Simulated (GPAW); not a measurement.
Planning a run of GPAW 26.7.0 on SnCl2 (1T monolayer). The input:

```python
import json
import numpy as np
from gpaw.mpi import world
from gpaw import GPAW
from gpaw.spinorbit import soc_eigenstates

path = [[0.000000, 0.000000, 0.000000],
    [0.062500, 0.000000, 0.000000],
    [0.125000, 0.000000, 0.000000],
    [0.187500, 0.000000, 0.000000],
    [0.250000, 0.000000, 0.000000],
    [0.312500, 0.000000, 0.000000],
    [0.375000, 0.000000, 0.000000],
    [0.437500, 0.000000, 0.000000],
    [0.500000, 0.000000, 0.000000],
    [0.479167, 0.041667, 0.000000],
    [0.458333, 0.083333, 0.000000],
    [0.437500, 0.125000, 0.000000],
    [0.416667, 0.166667, 0.000000],
    [0.395833, 0.208333, 0.000000],
    [0.375000, 0.250000, 0.000000],
    [0.354167, 0.291667, 0.000000],
    [0.333333, 0.333333, 0.000000],
    [0.291667, 0.291667, 0.000000],
    [0.250000, 0.250000, 0.000000],
    [0.208333, 0.208333, 0.000000],
    [0.166667, 0.166667, 0.000000],
    [0.125000, 0.125000, 0.000000],
    [0.083333, 0.083333, 0.000000],
    [0.041667, 0.041667, 0.000000],
    [0.000000, 0.000000, 0.000000]]
calc = GPAW('gs.gpw').fixed_density(kpts=path,
    symmetry='off',
    nbands=24,
    convergence={'bands': 20},
    txt='bands.txt')
res = {}
kpts = calc.get_ibz_k_points()
res['kpts'] = kpts
res['eigenvalues'] = [calc.get_eigenvalues(kpt=k) for k in range(len(kpts))]
res['n_electrons'] = calc.get_number_of_electrons()
res['soc'] = soc_eigenstates(calc).eigenvalues()

if world.rank == 0:
    with open('result.json', 'w') as f:
        json.dump(res, f, default=lambda x: x.tolist())
```

```sh
mpirun -n 4 gpaw python run.py
```

Question: Estimate wall time and host memory on 4 MPI ranks of Arm Neoverse V1, shared host.

It took 17 s; on shared hardware allow 8.3 s to 33 s. Peak host memory was 0.84 GiB.

[Paths, hosts, dates, memory and timing lines, banners, echoed tables and standing remarks are left out of the program output.]

[Logs are printed without paths, hosts, clocks, repeated set-up lines and the standing remarks that a program may print on its own settings, such as how far it seeks lower states.]

[Runs of the session that timed out or met a known fault of the program may be left out.]

[Hosts, paths, dates, database ids (printed as entryN), source tags and the programs' standing remarks are cut or masked in the printed files.]
